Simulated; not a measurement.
# Offsets and T(E) for CdBr2/MgI2

Wanted: offsets, T(E) and decay with thickness for CdBr2/MgI2. The lead is CdBr2 1T layers and the layer set into it MgI2 1T layers, on a common net of side 4.16 Å (+4.0 % and +0.0 % against typed lattice constants near PBE's). Layer spacings come from each crystal relaxed along the normal on that net, and the joins take the mean spacing. The first steps treat the bulk crystals alone.

Method: PBE+D3(BJ) DFT, plane waves, PAW files, in the first sound run; inputs show where later runs differ.

## 1. The starting structure

Symmetry: P-3m1, No. 164, trigonal system. Conventional cell: a = 4.160 Å, b = 4.160 Å, c = 6.270 Å, α = 90.00°, β = 90.00°, γ = 120.00°. Nearest to Br lie 3 Cd at 2.86 Å. Nearest to Cd lie 6 Br at 2.86 Å. Farther neighbours and most contacts between anions are not listed.

## 2. Relaxing along the normal, strain 0.04, crystal CdBr2 1T layers

The crystal is held to the common net and relaxed along the normal.

Input file input.yaml:

```yaml
crystal:
  lattice:
    - [4.16, 0.0, 0.0]
    - [-2.08, 3.6026656797, 0.0]
    - [0.0, 0.0, 6.27]
  atoms:
    - { symbol: Br, position: [0.3333333333, 0.6666666667, 0.0] }
    - { symbol: Cd, position: [0.0, 0.0, 0.2472089314] }
    - { symbol: Br, position: [0.6666666667, 0.3333333333, 0.4944178628] }
kpoints:
  mp_grid: { grid: [6, 6, 4] }
scf:
  occupations: { method: fixed }
  max_iter: 120
hamiltonian:
  xc: pbe
  dispersion: d3bj
output: {}
relax:
  f_tol: 0.01
  max_steps: 40
  cell: { fix: [a, b, angles] }
```

Command:

```
dft run input.yaml --threads 4 --pin off --max-ram 8192MiB --backend cpu --events-out ev --progress --plain --runs-dir out
```

Numbers of over 12 decimals in the logs are rounded to 6 here.

The log of the run:

```text
Engine: dft, aarch64-unknown-linux-gnu
Pseudopotentials: kind: paw
Pseudopotential: Br, paw, valence charge 7, recommended cutoff 420 eV (normal), Br.paw
Pseudopotential: Cd, paw, valence charge 20, recommended cutoff 420 eV (normal), Cd.paw
Functional definition: PBE
  parameter kappa = 0.804
  parameter beta = 0.066725
  exchange = pbe_x(kappa = kappa, mu = beta*pi^2/3)
  correlation = pbe_c(beta = beta)
Crystal: 3 atoms, lattice volume = 93.969 Å³
Basis set: ecut = 420 eV, 1791 PW (Γ), exchange–correlation on 60×60×90 points (8 copies of the dense FFT grid, shifted against one another)
Bands: 21, of which v1, the nominal top of the filled ones, is band 17 counted from 1 (16 counted from 0)
Symmetry: 12 space group operations
Space group: P-3m1 (ITA 164), of the structure as read, at distance tolerance 4.5e-5 Å
k-points: 24 of 144
Non-local potential: Br, projectors of the file, l = 0: 2, l = 1: 2, l = 2: 2
Non-local potential: Cd, projectors of the file, l = 0: 3, l = 1: 2, l = 2: 2, l = 3: 1
PAW form: soft (Blöchl's): semilocal exchange-correlation on the pseudo side does not see the compensation charge
PAW one-centre angular grid: Br, 110 points (default); XC on 64 Gauss nodes
PAW one-centre angular grid: Cd, 590 points (default); XC on 64 Gauss nodes
Initial density: superposition of atomic densities (neutral atoms: chi_scale 0, normalization atom), corrected by the library's trained network
Initial wavefunctions: pseudopotential atomic-orbital guess
Functional: x = pbe(κ = 0.804, μ = 0.219515), c = pbe(β = 0.066725)
SCF iter   1: F=—  HF=-13824.185286 eV  |F-HF|=—  |Δ(HF+E_count)|=         —  Δρ=5.24e-4  dr2=6.68e-4  ethr=1.77e-3  ⟨swp⟩=5.0  Hψ=2075  notcnv=0  defer=46
preconditioner: auto → Resta (q_TF=auto, 2.303 Å⁻¹)  ε∞=3.8  [insulator: Δε(μ)=2.516 eV  Ē_g=11.744 eV  n_scr=22 (ndim 8)  ℏωp=19.5 eV  f_vac=0.115  ε∞_Penn≈3.8]
SCF iter   2: F=—  HF=-13824.185960 eV  |F-HF|=—  |Δ(HF+E_count)|=   6.74e-4  Δρ=2.43e-4  dr2=4.19e-5  ethr=1.97e-6  ⟨swp⟩=3.1  Hψ=1295  notcnv=0  defer=46
SCF iter   3: F=—  HF=-13824.186012 eV  |F-HF|=—  |Δ(HF+E_count)|=   5.10e-5  Δρ=1.16e-4  dr2=1.09e-5  ethr=1.23e-7  ⟨swp⟩=2.1  Hψ=678  notcnv=0  defer=45
SCF iter   4: F=—  HF=-13824.186023 eV  |F-HF|=—  |Δ(HF+E_count)|=   1.20e-5  Δρ=1.53e-5  dr2=2.48e-7  ethr=3.21e-8  ⟨swp⟩=2.0  Hψ=790  notcnv=0  defer=45
iter 5 did not close the SCF: its close was put off for the readings that it lacked (scf_convergence_deferred on its scf_iter line)
SCF iter   5: F=-13824.186024 eV  HF=-13824.186024 eV  |F-HF|=9.86e-9  |Δ(HF+E_count)|=   2.47e-7  Δρ=9.13e-6  dr2=5.12e-8  ethr=7.29e-10  ⟨swp⟩=2.7  Hψ=950  notcnv=0  defer=45
SCF iter   6: F=-13824.186024 eV  HF=-13824.186024 eV  |F-HF|=7.62e-9  |Δ(HF+E_count)|=   8.86e-9  Δρ=1.82e-6  dr2=2.56e-9  ethr=1.50e-10  ⟨swp⟩=3.0  Hψ=2015  notcnv=0
SCF 1 converged in 6 iterations: F = -13824.186024 eV  dr2 = 2.56e-9
  greatest PAW one-centre occupation: 1.000 electrons in one spin orbital (limit 2), on the Cd atom at site 1 (counted from 0), in its partial waves of l = 0
relax step   1: F+E_penalty+E_count = -13824.18602374 eV  Δ(F+E_penalty+E_count) = +0.000e0 eV  max|allowed force component| = 2.178e-1 eV/Å  Δτ_max = 0.0000 Å  P = -2.411 GPa  Ω = 93.969 Å³  fix = [a, b, alpha, beta, gamma]  reactions: a -2.880, b -2.880 GPa  (6 SCF iters, dr2 threshold 1.00e-7 eV, accepted)
Crystal: 3 atoms, lattice volume = 93.021 Å³
Basis set: ecut = 420 eV, 1767 PW (Γ), exchange–correlation on 60×60×90 points (8 copies of the dense FFT grid, shifted against one another)
Initial density: handed on by an earlier stage of this run
Initial wavefunctions: those handed on with the density
iter 1 solved again at ethr=1.68e-5 eV; its pass at ethr=3.10e-3 eV (dr2=5.70e-3 eV) is discarded
SCF iter   1: F=—  HF=-13824.193734 eV  |F-HF|=—  |Δ(HF+E_count)|=         —  Δρ=1.93e-3  dr2=5.31e-3  ethr=1.68e-5  ⟨swp⟩=2.3  Hψ=2693  notcnv=0  defer=22
automatic band count: iteration 1 solves 20 bands in place of 21: the levels show a gap, and the empty bands left out lie too high to hold charge; the band table lists the bands solved (type scf.n_extra_bands for more)
preconditioner: auto → Resta (q_TF=auto, 2.307 Å⁻¹)  ε∞=4.0  [insulator: Δε(μ)=2.613 eV  Ē_g=11.330 eV  n_scr=22 (ndim 8)  ℏωp=19.6 eV  f_vac=0.132  ε∞_Penn≈4.0]
SCF iter   2: F=—  HF=-13824.192497 eV  |F-HF|=—  |Δ(HF+E_count)|=   1.24e-3  Δρ=9.97e-4  dr2=1.30e-3  ethr=1.56e-5  ⟨swp⟩=2.0  Hψ=649  notcnv=0  defer=22
SCF iter   3: F=—  HF=-13824.192223 eV  |F-HF|=—  |Δ(HF+E_count)|=   2.74e-4  Δρ=1.99e-4  dr2=5.60e-5  ethr=3.84e-6  ⟨swp⟩=2.0  Hψ=774  notcnv=0  defer=22
SCF iter   4: F=—  HF=-13824.192271 eV  |F-HF|=—  |Δ(HF+E_count)|=   4.76e-5  Δρ=5.09e-5  dr2=3.26e-6  ethr=1.65e-7  ⟨swp⟩=2.2  Hψ=702  notcnv=0  defer=19
SCF iter   5: F=—  HF=-13824.192275 eV  |F-HF|=—  |Δ(HF+E_count)|=   3.68e-6  Δρ=3.20e-5  dr2=6.86e-7  ethr=8.82e-10  ⟨swp⟩=6.0  Hψ=2046  notcnv=0
SCF iter   6: F=-13824.192275 eV  HF=-13824.192275 eV  |F-HF|=6.24e-8  |Δ(HF+E_count)|=   6.27e-8  Δρ=6.14e-6  dr2=2.87e-8  ethr=8.82e-10  ⟨swp⟩=5.0  Hψ=1793  notcnv=0
SCF 2 converged in 6 iterations: F = -13824.192275 eV  dr2 = 2.87e-8
relax step   2: F+E_penalty+E_count = -13824.19227480 eV  Δ(F+E_penalty+E_count) = -6.251e-3 eV  max|allowed force component| = 1.804e-1 eV/Å  Δτ_max = 0.0645 Å  P = -0.973 GPa  Ω = 93.021 Å³  energy of the carried Pulay correction = +1.511e-4 eV  fix = [a, b, alpha, beta, gamma]  reactions: a -1.643, b -1.643 GPa  (6 SCF iters, dr2 threshold 3.00e-7 eV, accepted)
Crystal: 3 atoms, lattice volume = 92.203 Å³
iter 1 solved again at ethr=9.95e-6 eV; its pass at ethr=3.10e-3 eV (dr2=3.38e-3 eV) is discarded
SCF iter   1: F=—  HF=-13824.201177 eV  |F-HF|=—  |Δ(HF+E_count)|=         —  Δρ=1.26e-3  dr2=3.37e-3  ethr=9.95e-6  ⟨swp⟩=2.2  Hψ=2864  notcnv=0  defer=22
automatic band count: iteration 1 solves 20 bands in place of 21: the levels show a gap, and the empty bands left out lie too high to hold charge; the band table lists the bands solved (type scf.n_extra_bands for more)
preconditioner: auto → Resta (q_TF=auto, 2.310 Å⁻¹)  ε∞=4.1  [insulator: Δε(μ)=2.486 eV  Ē_g=11.281 eV  n_scr=22 (ndim 8)  ℏωp=19.7 eV  f_vac=0.114  ε∞_Penn≈4.1]
SCF iter   2: F=—  HF=-13824.200356 eV  |F-HF|=—  |Δ(HF+E_count)|=   8.22e-4  Δρ=5.97e-4  dr2=6.01e-4  ethr=9.91e-6  ⟨swp⟩=2.0  Hψ=650  notcnv=0  defer=22
SCF iter   3: F=—  HF=-13824.200208 eV  |F-HF|=—  |Δ(HF+E_count)|=   1.48e-4  Δρ=1.50e-4  dr2=3.08e-5  ethr=1.77e-6  ⟨swp⟩=2.0  Hψ=640  notcnv=0  defer=21
SCF iter   4: F=—  HF=-13824.200227 eV  |F-HF|=—  |Δ(HF+E_count)|=   1.89e-5  Δρ=6.26e-5  dr2=4.11e-6  ethr=9.06e-8  ⟨swp⟩=2.0  Hψ=719  notcnv=0  defer=11
SCF iter   5: F=—  HF=-13824.200228 eV  |F-HF|=—  |Δ(HF+E_count)|=   1.45e-6  Δρ=2.07e-5  dr2=3.88e-7  ethr=1.21e-8  ⟨swp⟩=2.3  Hψ=895  notcnv=0  defer=11
SCF iter   6: F=-13824.200229 eV  HF=-13824.200229 eV  |F-HF|=3.11e-8  |Δ(HF+E_count)|=   5.64e-7  Δρ=3.89e-6  dr2=1.53e-8  ethr=8.82e-10  ⟨swp⟩=4.9  Hψ=1782  notcnv=0
SCF 3 converged in 6 iterations: F = -13824.200229 eV  dr2 = 1.53e-8
relax step   3: F+E_penalty+E_count = -13824.20022901 eV  Δ(F+E_penalty+E_count) = -7.954e-3 eV  max|allowed force component| = 8.221e-3 eV/Å  Δτ_max = 0.0436 Å  P = -1.518 GPa  Ω = 92.203 Å³  energy of the carried Pulay correction = +2.835e-4 eV  fix = [a, b, alpha, beta, gamma]  reactions: a -2.150, b -2.150 GPa  (6 SCF iters, dr2 threshold 3.00e-7 eV, accepted)
[...]
relax step   4: F+E_penalty+E_count = -13824.20167859 eV  Δ(F+E_penalty+E_count) = -1.450e-3 eV  max|allowed force component| = 1.204e-2 eV/Å  Δτ_max = 0.0172 Å  P = -1.491 GPa  Ω = 91.199 Å³  energy of the carried Pulay correction = +4.488e-4 eV  fix = [a, b, alpha, beta, gamma]  reactions: a -2.150, b -2.150 GPa  (5 SCF iters, dr2 threshold 1.59e-7 eV, accepted)
[...]
relax step   5: F+E_penalty+E_count = -13824.20205794 eV  Δ(F+E_penalty+E_count) = -3.793e-4 eV  max|allowed force component| = 9.928e-4 eV/Å  Δτ_max = 0.0056 Å  P = -1.389 GPa  Ω = 90.614 Å³  energy of the carried Pulay correction = +5.465e-4 eV  fix = [a, b, alpha, beta, gamma]  reactions: a -2.074, b -2.074 GPa  (5 SCF iters, dr2 threshold 7.42e-8 eV, accepted)
Initial wavefunctions: pseudopotential atomic-orbital guess (no wavefunctions were taken with the density)
iter 1 solved again at ethr=3.40e-7 eV; its pass at ethr=3.10e-3 eV (dr2=1.16e-4 eV) is discarded
SCF iter   1: F=—  HF=-13824.201466 eV  |F-HF|=—  |Δ(HF+E_count)|=         —  Δρ=7.15e-5  dr2=7.82e-7  ethr=3.40e-7  ⟨swp⟩=4.1  Hψ=3619  notcnv=0  defer=46
preconditioner: auto → Resta (q_TF=auto, 2.317 Å⁻¹)  ε∞=3.8  [insulator: Δε(μ)=2.436 eV  Ē_g=11.870 eV  n_scr=22 (ndim 8)  ℏωp=19.9 eV  f_vac=0.101  ε∞_Penn≈3.8]
SCF iter   2: F=—  HF=-13824.201480 eV  |F-HF|=—  |Δ(HF+E_count)|=   1.44e-5  Δρ=3.38e-5  dr2=1.99e-7  ethr=2.30e-9  ⟨swp⟩=2.7  Hψ=973  notcnv=0  defer=44
SCF iter   3: F=—  HF=-13824.201480 eV  |F-HF|=—  |Δ(HF+E_count)|=   2.99e-7  Δρ=9.21e-6  dr2=1.52e-8  ethr=5.86e-10  ⟨swp⟩=2.4  Hψ=815  notcnv=0  defer=44
SCF iter   4: F=—  HF=-13824.201481 eV  |F-HF|=—  |Δ(HF+E_count)|=   2.89e-8  Δρ=8.49e-7  dr2=9.76e-10  ethr=4.46e-11  ⟨swp⟩=2.0  Hψ=856  notcnv=0  defer=44
SCF iter   5: F=—  HF=-13824.201481 eV  |F-HF|=—  |Δ(HF+E_count)|=   2.62e-9  Δρ=2.41e-7  dr2=1.32e-10  ethr=2.87e-12  ⟨swp⟩=2.0  Hψ=755  notcnv=0  defer=44
SCF iter   6: F=-13824.201481 eV  HF=-13824.201481 eV  |F-HF|=7.28e-12  |Δ(HF+E_count)|=  4.04e-10  Δρ=7.26e-8  dr2=4.44e-12  ethr=1.00e-12  ⟨swp⟩=7.0  Hψ=2588  notcnv=0
SCF 6 converged in 6 iterations: F = -13824.201481 eV  dr2 = 4.44e-12
relax step   6: F+E_penalty+E_count = -13824.20148053 eV  Δ(F+E_penalty+E_count) = +5.774e-4 eV  max|allowed force component| = 9.416e-4 eV/Å  Δτ_max = 0.0000 Å  P = -1.388 GPa  Ω = 90.614 Å³  fix = [a, b, alpha, beta, gamma]  reactions: a -2.073, b -2.073 GPa  stress off target by 1.77e-2 GPa on what of the cell is left free  SCF on the basis re-selected at this cell (its energy is not comparable with the rows above)  (6 SCF iters)
basis re-selected at this cell: Δ(F+E_penalty+E_count) = +5.774e-4 eV, ΔP = +0.001 GPa vs the last step (what re-selecting the basis moved, of the pressure what is left beyond the Pulay correction that the steps carried, after the strain that the cell walked since its last selection, with what the two solves' SCF thresholds leave and, on support functions, any second-order correction that the steps lacked; it is no m [...]
SCF converged after 6 iterations
Free energy (F): -13824.201481 eV
Harris-Foulkes:  -13824.201481 eV  (|F-HF|=7.28e-12)
Internal energy: -13824.201481 eV  (E = F + TS)
E sigma→0 (E₀):  -13824.201481 eV
Fermi energy:    3.810830 eV
--- Per-component energies (eV) ---
  E_band       = -583.206045
  E_kinetic    = 769.907992
  E_local      = -5120.189089  (includes V_loc(G=0)·N_el)
  E_nonlocal   = 175.588788
  E_hartree    = 2292.039334
  E_xc         = -703.953267
  E_vxc        = -426.433882  (∫ρ·V_xc dr)
  E_paw        = -8578.379036  (= ΣΔE_a)
  E_vpaw       = -566.158648  (= ΣTr[D̂ρ^β])
  E_aug_tail   = 0.000014  (compensation charges beyond the density's cutoff)
  E_ewald      = -2658.428636
  E_disp       = -0.787581  (pairwise vdW)
  E_smearing   = -0.000000  (= −TS)
  E_closure    = -0.000000  (closes the sum)
  Σ components = -13824.201481   (vs F -13824.201481, Δ=0.00e0)
--- Forces (eV/Å), atoms counted from 1 ---
  atom   1  Br     0.00000000     0.00000000     0.00094158
  atom   2  Cd     0.00000000    -0.00000000     0.00000000
  atom   3  Br     0.00000000    -0.00000000    -0.00094158
  max |Σ_I F_I| component: 1.97e-31 eV/Å
--- Stress (GPa, compression-positive) ---
       -2.073323       0.000000      -0.000000
        0.000000      -2.073323      -0.000000
       -0.000000      -0.000000      -0.017738
  P = ⅓ Tr σ = -1.3881 GPa (-13.881 kbar)
--- Relaxed structure (5 steps of the walk, 5 accepted, 1 SCFs on fresh bases) ---
  F+E_penalty+E_count = -13824.20148053 eV   max|allowed force component| = 9.416e-4 eV/Å   (the final SCF, on the basis selected at the relaxed cell)
  cell:  # Å, volume = 90.6140 Å³
    - [4.160000, 0, 0]
    - [-2.080000, 3.602666, 0]
    - [0, 0, 6.046134]
  atoms:
    - { symbol: Br, position: [0.333333, 0.666667, -0.000321073] }
    - { symbol: Cd, position: [0, 0, 0.247209] }
    - { symbol: Br, position: [0.666667, 0.333333, 0.494739] }
```

It took 3.4 s on 4 threads of Arm Neoverse V2, shared host; peak memory 0.39 GiB; 12 s of CPU time.

Step by step:

```csv
step,energy less that of the first step (eV),largest force component (eV/Å),pressure (GPa),volume (Å³)
1,0.0000,0.2178,-2.41,93.97
2,-0.0063,0.1804,-0.97,93.02
3,-0.0142,0.0082,-1.52,92.20
4,-0.0157,0.0120,-1.49,91.20
5,-0.0160,0.0010,-1.39,90.61
6*,-0.0155,0.0009,-1.39,90.61
```

Relaxation steps marked * repeat the geometry before them on a plane-wave basis chosen anew for their cell, so energy and pressure can jump there.

The run keeps the 12 symmetry operations that it works with, so distortions that break them were not tested.

```csv
"conventional cell, symmetrised",before,after,change
a (Å),4.160,4.160,-0.0 %
b (Å),4.160,4.160,-0.0 %
c (Å),6.270,6.046,-3.6 %
volume (Å³/atom),31.32,30.20,-3.6 %
```

Final coordinates:

```xyz
3
Lattice="4.1600 0.0000 0.0000 -2.0800 3.6027 0.0000 0.0000 0.0000 6.0461" Properties=species:S:1:pos:R:3 pbc="T T T"
Br    0.0000    2.4018   -0.0019
Cd    0.0000    0.0000    1.4947
Br    2.0800    1.2009    2.9913
```

Numbers from this step:

- free energy: -13824.2015 eV
- Fermi energy: 3.811 eV
- pressure: -1.388 GPa

The relaxation ends with a largest force component of 9.4e-4 eV/Å.

## 3. The bulk crystal and its band edges, strain 0.04, crystal CdBr2 1T layers

This step: PBE DFT, plane waves, PAW files.

The band edges of this cell are searched, off the mesh as well.

Input file input.yaml:

```yaml
crystal:
  lattice:
    - [4.16, 0.0, 0.0]
    - [-2.08, 3.6026656797, 0.0]
    - [0.0, 0.0, 6.0461342778]
  atoms:
    - { symbol: Br, position: [0.3333333333, 0.6666666667, -0.0003210735] }
    - { symbol: Cd, position: [0.0, 0.0, 0.2472089314] }
    - { symbol: Br, position: [0.6666666667, 0.3333333333, 0.4947389363] }
kpoints:
  mp_grid: { grid: [8, 8, 4] }
  band_path: { path: [VBM, CBM], npoints: 24 }
scf:
  occupations: { method: fixed }
  max_iter: 120
hamiltonian:
  xc: pbe
output:
  eigenvalues: true
checkpoint:
  write: CdBr2.run
  compress: false
  write_wavefunctions: false
```

The log of the run:

```text
[...]
Crystal: 3 atoms, lattice volume = 90.614 Å³
Basis set: ecut = 420 eV, 1731 PW (Γ)
Bands: 21, of which v1, the nominal top of the filled ones, is band 17 counted from 1 (16 counted from 0)
Symmetry: 12 space group operations
[...]
k-points: 35 of 256
[...]
SCF iter   1: F=—  HF=-13823.413377 eV  |F-HF|=—  |Δ(HF+E_count)|=         —  Δρ=4.93e-4  dr2=3.84e-4  ethr=1.77e-3  ⟨swp⟩=5.1  Hψ=3010  notcnv=0  defer=70
[...]
SCF iter   6: F=-13823.414246 eV  HF=-13823.414246 eV  |F-HF|=2.08e-9  |Δ(HF+E_count)|=   1.19e-8  Δρ=1.37e-6  dr2=1.69e-9  ethr=6.89e-11  ⟨swp⟩=6.4  Hψ=3593  notcnv=0
SCF 1 converged in 6 iterations: F = -13823.414246 eV  dr2 = 1.69e-9
[...]
NSCF: frozen V_eff on 34 k-points
[...]
SCF converged after 6 iterations
Free energy (F): -13823.414246 eV
[...]
Internal energy: -13823.414246 eV  (E = F + TS)
E sigma→0 (E₀):  -13823.414246 eV
Fermi energy:    3.810712 eV
[...]
--- Band table (eV; the first three rows and the last of 35) ---
  k-point 0: bands = [... 13 lower, 3.1739, 3.3777, 3.3777, 3.8107, 6.2466, 8.9410, 11.5086, 11.5086]
  k-point 1: bands = [... 13 lower, 3.0904, 3.1781, 3.4743, 3.4743, 6.8632, 8.9409, 11.3763, 11.3763]
  k-point 2: bands = [... 13 lower, 3.0368, 3.0368, 3.5411, 3.5411, 7.4365, 8.8687, 11.2580, 11.2580]
  k-point 34: bands = [... 13 lower, 1.4781, 1.9830, 3.6614, 3.7053, 8.0758, 10.7459, 11.1559, 11.9732]
```

Wall time 2.9 s (4 threads); peak memory 0.37 GiB; 10 s of CPU time.

Reading the cycles: dr2 is the Hartree energy of the density residual (eV), the measure of convergence; HF is the Harris–Foulkes estimate of the energy, which meets the free energy F at convergence.

Numbers from this step:

```
free energy         : -13823.4142 eV
gap on the k-mesh   : 2.436 eV
gap on path         : 2.434 eV, by band count; negative where bands overlap
edge places on path : 0, 0.1259 1/A along the path
```

Electronic bands along the path, in eV, zero at the Fermi level (highest filled level under fixed occupations); v1 is the highest filled band, c1 the lowest empty one:

```csv
point,v4,v3,v2,v1,c1,c2,c3,c4
VBM,-0.78,-0.44,-0.40,0.00,2.65,5.31,7.41,7.77
halfway,-0.67,-0.43,-0.41,0.00,2.49,5.18,7.62,7.72
CBM,-0.64,-0.43,-0.43,0.00,2.44,5.13,7.70,7.70
```

The searched edges give 2.43 eV, against 2.44 eV on the mesh.

[end of part 1 of 3]

[Logs are printed without paths, hosts, clocks, repeated set-up lines and the standing remarks that a program may print on its own settings, such as how far it seeks lower states.]

[Hosts, paths, dates, database ids (printed as entryN), source tags and the programs' standing remarks are cut or masked in the printed files.]
